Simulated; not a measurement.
# A LiH/LiF heterostructure: alignment and tunnelling, part 2 of 5

Is the second crystal in LiH/LiF a barrier for electrons, for holes, or both? The lead is LiH rock salt(111) and the layer set into it LiF rock salt(111), on a common net of side 2.835 Å (+0.0 % and -1.5 % against typed lattice constants near PBE's). Layer spacings come from each crystal relaxed along the normal on that net, and the joins take bond lengths estimated from both crystals. The first steps treat the bulk crystals alone.

PBE DFT, plane waves, PAW files (the session's first sound run).

So far. Step 3 (Band edges, strain -0.0002, crystal LiH rock salt(111)): The searched edges give 2.99 eV, as on the mesh.

**4. Relaxing along the normal, strain -0.0149, crystal LiF rock salt(111)**

System of this step: LiF. Symmetry: R-3m, No. 166, trigonal system. The conventional cell has a = 2.835 Å, b = 2.835 Å, c = 7.123 Å, α = 90.00°, β = 90.00°, γ = 120.00°. Nearest to Li lie 6 F at 2.02 Å. Nearest to F lie 6 Li at 2.02 Å. Farther neighbours and most contacts between anions are not listed.

The crystal is held to the common net and relaxed along the normal.

The input, input.yaml:

```yaml
crystal:
  lattice:
    - [2.835, 0.0, 0.0]
    - [-1.4175, 2.4551820197, 0.0]
    - [0.0, 0.0, 7.123047143]
  atoms:
    - { symbol: Li, position: [0.0, 0.0, 0.0] }
    - { symbol: F, position: [0.3333333333, 0.6666666667, 0.1666666667] }
    - { symbol: Li, position: [0.6666666667, 0.3333333333, 0.3333333333] }
    - { symbol: F, position: [0.0, 0.0, 0.5] }
    - { symbol: Li, position: [0.3333333333, 0.6666666667, 0.6666666667] }
    - { symbol: F, position: [0.6666666667, 0.3333333333, 0.8333333333] }
kpoints:
  mp_grid: { grid: [12, 12, 4] }
scf:
  occupations: { method: fixed }
  max_iter: 120
hamiltonian:
  xc: pbe
output: {}
relax:
  f_tol: 0.01
  max_steps: 40
  cell: { fix: [a, b, angles] }
```

Started as:

```console
$ dft run input.yaml --threads 4 --pin off --max-ram 10240MiB --backend cpu --events-out ev --progress --plain --runs-dir out
```

Numbers of over 12 decimals in the logs are rounded to 6 here.

The log of the run:

```text
[...]
Crystal: 6 atoms, lattice volume = 49.580 Å³
Basis set: ecut = 420 eV, 983 PW (Γ), exchange–correlation on 40×40×96 points (8 copies of the dense FFT grid, shifted against one another)
Bands: 21, of which v1, the nominal top of the filled ones, is band 15 counted from 1 (14 counted from 0)
Symmetry: 36 space group operations
[...]
k-points: 69 of 576
[...]
SCF iter   1: F=—  HF=-3048.500250 eV  |F-HF|=—  |Δ(HF+E_count)|=         —  Δρ=4.94e-4  dr2=2.33e-5  ethr=1.77e-3  ⟨swp⟩=4.6  Hψ=5894  notcnv=0  defer=228
[...]
SCF iter   6: F=-3048.500326 eV  HF=-3048.500326 eV  |F-HF|=6.94e-9  |Δ(HF+E_count)|=   9.16e-9  Δρ=5.01e-6  dr2=9.07e-9  ethr=1.47e-10  ⟨swp⟩=2.0  Hψ=3777  notcnv=0
SCF 1 converged in 6 iterations: F = -3048.500326 eV  dr2 = 9.07e-9
[...]
relax step   1: F+E_penalty+E_count = -3048.50032612 eV  Δ(F+E_penalty+E_count) = +0.000e0 eV  max|allowed force component| = 2.409e-26 eV/Å  Δτ_max = 0.0000 Å  P = +1.280 GPa  Ω = 49.580 Å³  fix = [a, b, alpha, beta, gamma]  reactions: a +2.366, b +2.366 GPa  (6 SCF iters, dr2 threshold 1.00e-7 eV, accepted)
Crystal: 6 atoms, lattice volume = 49.441 Å³
[...]
SCF iter   3: F=-3048.501470 eV  HF=-3048.501470 eV  |F-HF|=7.17e-8  |Δ(HF+E_count)|=   4.40e-7  Δρ=5.00e-5  dr2=3.74e-7  ethr=2.00e-9  ⟨swp⟩=4.0  Hψ=3938  notcnv=0
SCF 2 converged in 3 iterations: F = -3048.501470 eV  dr2 = 3.74e-7
relax step   2: F+E_penalty+E_count = -3048.50147042 eV  Δ(F+E_penalty+E_count) = -1.144e-3 eV  max|allowed force component| = 3.266e-27 eV/Å  Δτ_max = 0.0000 Å  P = +1.504 GPa  Ω = 49.441 Å³  energy of the carried Pulay correction = +5.835e-4 eV  fix = [a, b, alpha, beta, gamma]  reactions: a +2.459, b +2.459 GPa  (3 SCF iters, dr2 threshold 6.00e-7 eV, accepted)
Crystal: 6 atoms, lattice volume = 49.324 Å³
[...]
SCF iter   3: F=-3048.502111 eV  HF=-3048.502111 eV  |F-HF|=1.68e-7  |Δ(HF+E_count)|=   6.01e-7  Δρ=5.36e-5  dr2=4.12e-7  ethr=1.39e-9  ⟨swp⟩=4.0  Hψ=4185  notcnv=0
SCF 3 converged in 3 iterations: F = -3048.502111 eV  dr2 = 4.12e-7
relax step   3: F+E_penalty+E_count = -3048.50211100 eV  Δ(F+E_penalty+E_count) = -6.406e-4 eV  max|allowed force component| = 2.091e-27 eV/Å  Δτ_max = 0.0000 Å  P = +1.697 GPa  Ω = 49.324 Å³  energy of the carried Pulay correction = +1.078e-3 eV  fix = [a, b, alpha, beta, gamma]  reactions: a +2.544, b +2.544 GPa  (3 SCF iters, dr2 threshold 4.17e-7 eV, accepted)
[...]
relax step   4: F+E_penalty+E_count = -3048.50103116 eV  Δ(F+E_penalty+E_count) = +1.080e-3 eV  max|allowed force component| = 1.889e-28 eV/Å  Δτ_max = 0.0000 Å  P = +1.655 GPa  Ω = 49.324 Å³  fix = [a, b, alpha, beta, gamma]  reactions: a +2.520, b +2.520 GPa  stress off target by 7.40e-2 GPa on what of the cell is left free  SCF on the basis re-selected at this cell (its energy is not comparable with the rows above)  (5 SCF iters)
[...]
relax step   5: F+E_penalty+E_count = -3048.50112555 eV  Δ(F+E_penalty+E_count) = -9.440e-5 eV  max|allowed force component| = 4.533e-28 eV/Å  Δτ_max = 0.0000 Å  P = +1.688 GPa  Ω = 49.303 Å³  energy of the carried Pulay correction = +8.948e-5 eV  fix = [a, b, alpha, beta, gamma]  reactions: a +2.533, b +2.533 GPa  (3 SCF iters, dr2 threshold 1.37e-8 eV, accepted)
[...]
SCF iter   4: F=-3048.501020 eV  HF=-3048.501020 eV  |F-HF|=2.73e-12  |Δ(HF+E_count)|=  2.73e-11  Δρ=3.39e-7  dr2=1.75e-11  ethr=1.00e-12  ⟨swp⟩=3.5  Hψ=3858  notcnv=0
SCF 6 converged in 4 iterations: F = -3048.501020 eV  dr2 = 1.75e-11
relax step   6: F+E_penalty+E_count = -3048.50101974 eV  Δ(F+E_penalty+E_count) = +1.058e-4 eV  max|allowed force component| = 7.118e-27 eV/Å  Δτ_max = 0.0000 Å  P = +1.686 GPa  Ω = 49.303 Å³  fix = [a, b, alpha, beta, gamma]  reactions: a +2.533, b +2.533 GPa  stress off target by 6.09e-3 GPa on what of the cell is left free  SCF on the basis re-selected at this cell (its energy is not comparable with the rows above)  (4 SCF iters)
[...]
SCF converged after 4 iterations
Free energy (F): -3048.501020 eV
[...]
Internal energy: -3048.501020 eV  (E = F + TS)
E sigma→0 (E₀):  -3048.501020 eV
Fermi energy:    0.988699 eV
[...]
--- Stress (GPa, compression-positive) ---
        2.532687      -0.000000      -0.000000
        0.000000       2.532687       0.000000
        0.000000       0.000000      -0.006086
  P = ⅓ Tr σ = 1.6864 GPa (16.864 kbar)
--- Relaxed structure (4 steps of the walk, 4 accepted, 2 SCFs on fresh bases) ---
[...]
cell:  # Å, volume = 49.3032 Å³
    - [2.835000, 0, 0]
    - [-1.417500, 2.455182, 0]
    - [0, 0, 7.083345]
  atoms:
    - { symbol: Li, position: [0, 0, 0] }
    - { symbol: F, position: [0.333333, 0.666667, 0.166667] }
    - { symbol: Li, position: [0.666667, 0.333333, 0.333333] }
    - { symbol: F, position: [0, 0, 0.5] }
    - { symbol: Li, position: [0.333333, 0.666667, 0.666667] }
    - { symbol: F, position: [0.666667, 0.333333, 0.833333] }
```

Run time: 1.8 s. Hardware: 4 threads of AMD EPYC 9R45, shared host; peak memory 0.43 GiB.

Relaxation path:

| step | energy less that of the first step (eV) | largest force component (eV/Å) | pressure (GPa) | volume (Å³) |
| --- | --- | --- | --- | --- |
| 1 | 0.0000 | 0.0000 | 1.28 | 49.58 |
| 2 | -0.0011 | 0.0000 | 1.50 | 49.44 |
| 3 | -0.0018 | 0.0000 | 1.70 | 49.32 |
| 4* | -0.0007 | 0.0000 | 1.66 | 49.32 |
| 5 | -0.0008 | 0.0000 | 1.69 | 49.30 |
| 6* | -0.0007 | 0.0000 | 1.69 | 49.30 |

Relaxation steps marked * repeat the geometry before them on a plane-wave basis chosen anew for their cell, so energy and pressure can jump there.

The run keeps the 36 symmetry operations that it works with, so distortions that break them were not tested.

| conventional cell, symmetrised | before | after | change |
| --- | --- | --- | --- |
| a (Å) | 2.835 | 2.835 | -0.0 % |
| b (Å) | 2.835 | 2.835 | -0.0 % |
| c (Å) | 7.123 | 7.083 | -0.6 % |
| volume (Å³/atom) | 8.26 | 8.22 | -0.6 % |

The relaxed structure:

```xyz
6
Lattice="2.8350 0.0000 0.0000 -1.4175 2.4552 0.0000 0.0000 0.0000 7.0833" Properties=species:S:1:pos:R:3 pbc="T T T"
Li    0.0000    0.0000    0.0000
F     0.0000    1.6368    1.1806
Li    1.4175    0.8184    2.3611
F     0.0000    0.0000    3.5417
Li    0.0000    1.6368    4.7222
F     1.4175    0.8184    5.9028
```

This step gave:

| Property | Result |
| --- | --- |
| free energy | -3048.5010 eV |
| Fermi energy | 0.9887 eV |
| pressure | 1.686 GPa |

The cell shrank by 0.6 % in volume.

**5. The bulk crystal and its band edges, strain -0.0149, crystal LiF rock salt(111)**

The band edges of the next crystal.

Changes to input.yaml since step 4:

```diff
@@ -4,3 +4,3 @@
     - [-1.4175, 2.4551820197, 0.0]
-    - [0.0, 0.0, 7.123047143]
+    - [0.0, 0.0, 7.0833449561]
   atoms:
@@ -14,2 +14,3 @@
   mp_grid: { grid: [12, 12, 4] }
+  band_path: { path: [VBM, CBM], npoints: 24 }
 scf:
@@ -19,6 +20,7 @@
   xc: pbe
-output: {}
-relax:
-  f_tol: 0.01
-  max_steps: 40
-  cell: { fix: [a, b, angles] }
+output:
+  eigenvalues: true
+checkpoint:
+  write: LiF.run
+  compress: false
+  write_wavefunctions: false
```

The log of the run:

```text
[...]
Crystal: 6 atoms, lattice volume = 49.303 Å³
Basis set: ecut = 420 eV, 983 PW (Γ)
Bands: 21, of which v1, the nominal top of the filled ones, is band 15 counted from 1 (14 counted from 0)
Symmetry: 36 space group operations
[...]
k-points: 69 of 576
[...]
SCF iter   1: F=—  HF=-3048.501290 eV  |F-HF|=—  |Δ(HF+E_count)|=         —  Δρ=5.12e-4  dr2=2.90e-5  ethr=1.77e-3  ⟨swp⟩=4.6  Hψ=5902  notcnv=0  defer=228
[...]
SCF iter   6: F=-3048.501211 eV  HF=-3048.501211 eV  |F-HF|=1.85e-9  |Δ(HF+E_count)|=   2.18e-9  Δρ=2.74e-6  dr2=2.64e-9  ethr=6.19e-11  ⟨swp⟩=5.9  Hψ=5670  notcnv=0
SCF 1 converged in 6 iterations: F = -3048.501211 eV  dr2 = 2.64e-9
[...]
SCF converged after 6 iterations
Free energy (F): -3048.501211 eV
[...]
Internal energy: -3048.501211 eV  (E = F + TS)
E sigma→0 (E₀):  -3048.501211 eV
Fermi energy:    0.988754 eV
[...]
--- Band table (eV; the first three rows and the last of 69) ---
  k-point 0: bands = [... 11 lower, 0.8335, 0.8806, 0.9888, 0.9888, 9.9872, 11.6445, 11.6445, 17.7781, ... 2 higher]
  k-point 1: bands = [... 11 lower, 0.8842, 0.8842, 0.9743, 0.9743, 10.1935, 11.2654, 11.7790, 17.4602, ... 2 higher]
  k-point 2: bands = [... 11 lower, 0.9357, 0.9357, 0.9357, 0.9357, 10.7027, 10.7027, 11.7951, 17.4045, ... 2 higher]
  k-point 68: bands = [... 11 lower, -0.7085, 0.3008, 0.3008, 0.3008, 14.4492, 14.4492, 14.4492, 16.2354, ... 2 higher]
```

It took 1 s on 4 threads; peak memory 0.41 GiB; 3.2 s of CPU time.

Numbers from this step:

* free energy: -3048.5012 eV
* Fermi energy: 0.9888 eV
* gap on the k-mesh: 8.998 eV
* gap on path: 8.998 eV, by band count; negative where bands overlap
* edge places on path: 0, 0.1937 1/A along the path

The electronic bands at the labelled points (eV, zero at the Fermi level (highest filled level under fixed occupations); # counts the bands kept):

| point | #5 | #6 | #7 | #8 | #9 |
| --- | --- | --- | --- | --- | --- |
| VBM | -0.17 | -0.17 | -0.12 | -0.06 | 0.00 |
| halfway | -0.16 | -0.14 | -0.13 | -0.02 | 0.00 |
| CBM | -0.16 | -0.16 | -0.11 | 0.00 | 0.00 |

The electronic bands as a text plot (rows in eV; labels by their first letter):

```
    0.0 |********************************************************
   -0.1 |********************************************************
   -0.2 |********************************
   -0.3 |
   -0.4 |
   -0.5 |
   -0.6 |
   -0.7 |
   -0.8 |
   -0.9 |
   -1.0 |
   -1.1 |
   -1.2 |
   -1.3 |
   -1.4 |
   -1.5 |
   -1.6 |******
   -1.7 |      ***********
   -1.8 |                 ***************
   -1.9 |                                ***********
   -2.0 |                                           *************
   -2.1 |                                       *************
   -2.2 |                    *******************
   -2.3 |********************
         V                                                      C
```

The searched edges give 9.00 eV, as on the mesh.

**6. Transmission through the layer, stack LiH 16 / LiF 2, barrier thickness 2.11 Å**

This step: PBE DFT, plane waves, PAW files; ballistic transmission by layer matching, the first crystal as both leads.

System of this step: LiH (16) / LiF (2). The cell holds 18 atoms: 8 H, 9 Li and 1 F. Cell: a = 2.835 Å, b = 2.835 Å, c = 20.835 Å, α = 90.0°, β = 90.0°, γ = 120.0°. Regions: 0: LiH, 16 atoms (8 H and 8 Li); 1: LiF, 2 atoms (1 F and 1 Li). The structure's axis is c.

The layer is set into the first crystal, whose middle serves as both leads. T(E) is solved over a window about the lead's gap, at the wavevectors (0, 0) and (0, 0.5).

The input, input.yaml:

```yaml
crystal:
  lattice:
    - [2.835, 0.0, 0.0]
    - [-1.4175, 2.4551820197, 0.0]
    - [0.0, 0.0, 20.8353693507]
  atoms:
    - { symbol: H, position: [0.3333333333, 0.6666666667, 0.0] }
    - { symbol: Li, position: [0.6666666667, 0.3333333333, 0.0555061039] }
    - { symbol: H, position: [0.0, 0.0, 0.1110122078] }
    - { symbol: Li, position: [0.3333333333, 0.6666666667, 0.1665183117] }
    - { symbol: H, position: [0.6666666667, 0.3333333333, 0.2220244156] }
    - { symbol: Li, position: [0.0, 0.0, 0.2775305196] }
    - { symbol: H, position: [0.3333333333, 0.6666666667, 0.3330366235] }
    - { symbol: Li, position: [0.6666666667, 0.3333333333, 0.3885427274] }
    - { symbol: H, position: [0.0, 0.0, 0.4440488313] }
    - { symbol: Li, position: [0.3333333333, 0.6666666667, 0.4995549352] }
    - { symbol: H, position: [0.6666666667, 0.3333333333, 0.5550610391] }
    - { symbol: Li, position: [0.0, 0.0, 0.610567143] }
    - { symbol: H, position: [0.3333333333, 0.6666666667, 0.6660732469] }
    - { symbol: Li, position: [0.6666666667, 0.3333333333, 0.7215793508] }
    - { symbol: H, position: [0.0, 0.0, 0.7770854548] }
    - { symbol: Li, position: [0.3333333333, 0.6666666667, 0.8325915587] }
    - { symbol: F, position: [0.6666666667, 0.3333333333, 0.8988413614] }
    - { symbol: Li, position: [0.0, 0.0, 0.9555025836] }
kpoints:
  mp_grid: { grid: [12, 12, 1] }
scf:
  occupations: { method: fixed }
  max_iter: 120
hamiltonian:
  xc: pbe
output:
  eigenvalues: true
  transmission:
    leads: [[7, 9]]
    kpoints: [[0.0, 0.0], [0.0, 0.5]]
    e_range: [-1.5, 5.0]
    de: 0.08
  write_potential: true
  write_density: true
  volumetric_format: npy
```

The log of the run:

```text
[...]
Crystal: 18 atoms, lattice volume = 145.023 Å³
Basis set: ecut = 420 eV, 2841 PW (Γ)
Bands: 39, of which v1, the nominal top of the filled ones, is band 21 counted from 1 (20 counted from 0)
Symmetry: 6 space group operations
[...]
k-points: 19 of 144 (time reversal used)
[...]
SCF iter   1: F=—  HF=-2787.040024 eV  |F-HF|=—  |Δ(HF+E_count)|=         —  Δρ=1.42e-3  dr2=2.04e-2  ethr=1.77e-3  ⟨swp⟩=4.3  Hψ=2700  notcnv=0  defer=283
[...]
SCF iter   8: F=-2787.033855 eV  HF=-2787.033855 eV  |F-HF|=3.73e-9  |Δ(HF+E_count)|=   1.73e-8  Δρ=2.45e-6  dr2=6.41e-9  ethr=2.38e-10  ⟨swp⟩=2.2  Hψ=1710  notcnv=0
SCF 1 converged in 8 iterations: F = -2787.033855 eV  dr2 = 6.41e-9
[...]
transmission: 11 of 52 steps passed
transmission: 19 of 52 steps passed
[...]
transmission: 52 of 52 steps passed
SCF converged after 8 iterations
Free energy (F): -2787.033855 eV
[...]
Internal energy: -2787.033855 eV  (E = F + TS)
E sigma→0 (E₀):  -2787.033855 eV
Fermi energy:    0.955671 eV
[...]
--- Band table (eV; the first three rows and the last of 19) ---
  k-point 0: bands = [... 17 lower, -1.9463, -1.5734, -1.5734, -1.4271, 6.0254, 6.9245, 7.2361, 9.2048, ... 14 higher]
  k-point 1: bands = [... 17 lower, -1.8555, -1.7324, -1.6084, -1.3028, 6.0804, 6.9965, 7.3081, 9.3142, ... 14 higher]
  k-point 2: bands = [... 17 lower, -1.7027, -1.6982, -1.4451, -0.9444, 6.1963, 7.1127, 7.5216, 9.5474, ... 14 higher]
  k-point 18: bands = [... 17 lower, 0.0325, 0.1011, 0.1533, 0.2795, 6.0078, 6.0739, 6.1400, 6.2260, ... 14 higher]
--- Transmission ---
  basis      : 61 plane waves across, 26 finite elements along
  points     : 2, as listed
  energies   : 82 from -1.500000 to 4.980000 eV about the Fermi level, 0.080000 eV apart; the leads are filled to 1.660736 eV, and channels, transmission and decay are at 1.700000 eV
  crystal 0  : Li1H1, at the sites [7, 9], period 2.3130 Å, over 18.50 Å; its Hamiltonian steps by up to 68.6 meV: too much for a lead, lay more layers or, if its atoms are ordered, name the step of that order
    offset         : up to 0.0000 Å between an atom of the period and one for which it stands
    channels       : 0.000000e0 a spin
    conductance    : none, the energies end too early or step too widely for 300 K: set another output.transmission.e_range or a lower de, or, where they end at an eighth of basis.ecutwfc, a higher one
    slowest decay  : 0.2543 /Å at (0.0000, 0.5000)
  junction   : crystal 0 to crystal 0, 10.16 to 28.68 Å
    transmission   : 0.000000e0 a spin
[...]
```

Run time: 1.7 s. Hardware: 4 threads; peak memory 0.5 GiB; 6.3 s of CPU time.

A gap read on the k-mesh alone can miss the band edges.

This step gave:

```yaml
free_energy: -2787.0339 eV
fermi_energy: 0.9557 eV
gap_on_the_k_mesh: 3.321 eV
potential_step_in_the_lower_lead: 68.6 meV
slowest_decay_in_the_lead_at_its_filling_level: 0.2543 Å⁻¹
```

One spin. The transmission, mean over the listed wavevectors by energy, zero at the highest filled level on the SCF mesh:

| energy (eV) | transmission, mean over the listed wavevectors |
| --- | --- |
| -1.5000 | 0.108 |
| -1.2600 | 0.109 |
| -1.0200 | 0.113 |
| -0.9400 | 0.114 |
| -0.7800 | 0.111 |
| -0.4600 | 0.0790 |
| -0.2200 | 0.0494 |
| 0.0200 | 0.0291 |
| 0.2600 | 0 |
| 0.5000 | 0 |
| 0.7400 | 0 |
| 0.9800 | 0 |
| 1.2200 | 0 |
| 1.4600 | 0 |
| 1.7800 | 0 |
| 2.0200 | 0 |
| 2.2600 | 0 |
| 2.5000 | 0 |
| 2.7400 | 0 |
| 2.9800 | 0 |
| 3.2200 | 0.0230 |
| 3.4600 | 0.0451 |
| 3.7800 | 0.0706 |
| 4.0200 | 0.0856 |
| 4.2600 | 0.0960 |
| 4.5000 | 0.104 |
| 4.7400 | 0.113 |

Lower lead, k parallel (0, 0); values up to 1.5 1/Å, a degenerate pair printed once or twice; energies at which all values exceed this have no row. Im kz of the slowest decaying states against energy, zero at the highest filled level on the SCF mesh:

| energy (eV) | Im kz of the slowest decaying states (Å⁻¹) |
| --- | --- |
| -1.5000 | 0.334 |
| -1.2600 | 0.359 |
| -1.0200 | 0.378 |
| -0.7800 | 0.394 |
| -0.4600 | 0.409 |
| -0.2200 | 0.418 |
| 0.0200 | 0.424 |
| 0.2600 | 0.427 |
| 0.5000 | 0.429 |
| 0.7400 | 0.429 |
| 0.9800 | 0.427 |
| 1.2200 | 0.424 |
| 1.4600 | 0.419 |
| 1.7800 | 0.410 |
| 2.0200 | 0.402 |
| 2.2600 | 0.392 |
| 2.5000 | 0.380 |
| 2.7400 | 0.367 |
| 2.9800 | 0.352 |
| 3.2200 | 0.335 |
| 3.4600 | 0.316 |
| 3.7800 | 0.286 |
| 4.0200 | 0.260 |
| 4.2600 | 0.230 |
| 4.5000 | 0.192 |
| 4.7400 | 0.143 |

Lower lead, k parallel (0, 0.5); values up to 1.5 1/Å, a degenerate pair printed once or twice; energies at which all values exceed this have no row. Im kz of the slowest decaying states against energy, zero at the highest filled level on the SCF mesh:

| energy (eV) | decay 1 (Å⁻¹) | decay 2 (Å⁻¹) | decay 3 (Å⁻¹) |
| --- | --- | --- | --- |
| -1.50 | 1.40 | - | - |
| -1.34 | 1.39 | - | - |
| -1.18 | 1.38 | - | - |
| -0.94 | 1.37 | - | - |
| -0.78 | 1.36 | - | - |
| -0.62 | 1.35 | - | - |
| -0.46 | 1.34 | - | - |
| -0.30 | 1.33 | - | - |
| -0.06 | 1.31 | - | - |
| 0.02 | 1.31 | - | - |
| 0.10 | 1.30 | - | - |
| 0.26 | 0.126 | 1.29 | - |
| 0.42 | 0.172 | 1.28 | - |
| 0.58 | 0.202 | 1.27 | - |
| 0.74 | 0.223 | 1.26 | - |
| 0.98 | 0.243 | 1.24 | - |
| 1.14 | 0.251 | 1.23 | - |
| 1.30 | 0.256 | 1.22 | - |
| 1.46 | 0.258 | 1.21 | - |
| 1.62 | 0.256 | 1.20 | - |
| 1.86 | 0.249 | 1.18 | - |
| 2.02 | 0.240 | 1.17 | - |
| 2.18 | 0.229 | 1.15 | - |
| 2.34 | 0.214 | 1.14 | - |
| 2.50 | 0.195 | 1.12 | - |
| 2.74 | 0.156 | 1.10 | 1.48 |
| 2.90 | 0.118 | 1.09 | 1.47 |
| 3.06 | 0.0506 | 1.07 | 1.45 |
| 3.22 | 0.986 | 1.12 | 1.44 |
| 3.38 | 0.905 | 1.17 | 1.42 |
| 3.54 | 0.841 | 1.19 | 1.41 |
| 3.78 | 0.755 | 1.22 | 1.38 |
| 3.94 | 0.699 | 1.23 | 1.37 |
| 4.10 | 0.641 | 1.24 | 1.35 |
| 4.26 | 0.581 | 1.25 | 1.34 |
| 4.42 | 0.515 | 1.25 | 1.32 |
| 4.66 | 0.398 | 1.26 | 1.30 |
| 4.82 | 0.295 | 1.27 | 1.28 |
| 4.98 | 0.119 | 1.26 | 1.27 |

Lower lead, k parallel (0, 0.5). Table of Re kz of states that move upwards, channel 1 by energy, zero at the highest filled level on the SCF mesh:

| energy (eV) | Re kz of states that move upwards, channel 1 (Å⁻¹) |
| --- | --- |
| -1.50 | 0.275 |
| -1.34 | 0.333 |
| -1.18 | 0.388 |
| -0.94 | 0.467 |
| -0.78 | 0.518 |
| -0.62 | 0.568 |
| -0.46 | 0.619 |
| -0.30 | 0.673 |
| -0.06 | 0.767 |
| 0.02 | 0.809 |
| 0.10 | 0.891 |
| 0.26 | - |
| 0.42 | - |
| 0.58 | - |
| 0.74 | - |
| 0.98 | - |
| 1.14 | - |
| 1.30 | - |
| 1.46 | - |
| 1.62 | - |
| 1.86 | - |
| 2.02 | - |
| 2.18 | - |
| 2.34 | - |
| 2.50 | - |
| 2.74 | - |
| 2.90 | - |
| 3.06 | - |
| 3.22 | 1.01 |
| 3.38 | 1.06 |
| 3.54 | 1.10 |
| 3.78 | 1.15 |
| 3.94 | 1.19 |
| 4.10 | 1.22 |
| 4.26 | 1.25 |
| 4.42 | 1.28 |
| 4.66 | 1.32 |
| 4.82 | 1.36 |
| 4.98 | -1.33 |

At the listed wavevectors the lead's channels close after +0.10 eV and open again at +3.14 eV (grid energies). Its valence band reaches above the zero since the cell's top filled level lies under the lead's edge, as confinement in a finite cell can make it. At +3.34 eV, 0.2 eV over the upper of these grid energies, the mean transmission is 0.035, and at -0.10 eV it is 0.038. In the worse lead the potential repeats within 69 meV, which the program flags as too much for a lead, so a field runs through the lead, as a polar stacking gives, or the lead is short.

(Continued in part 3 of 5.)

[Logs are printed without paths, hosts, clocks, repeated set-up lines and the standing remarks that a program may print on its own settings, such as how far it seeks lower states.]

[Hosts, paths, dates, database ids (printed as entryN), source tags and the programs' standing remarks are cut or masked in the printed files.]
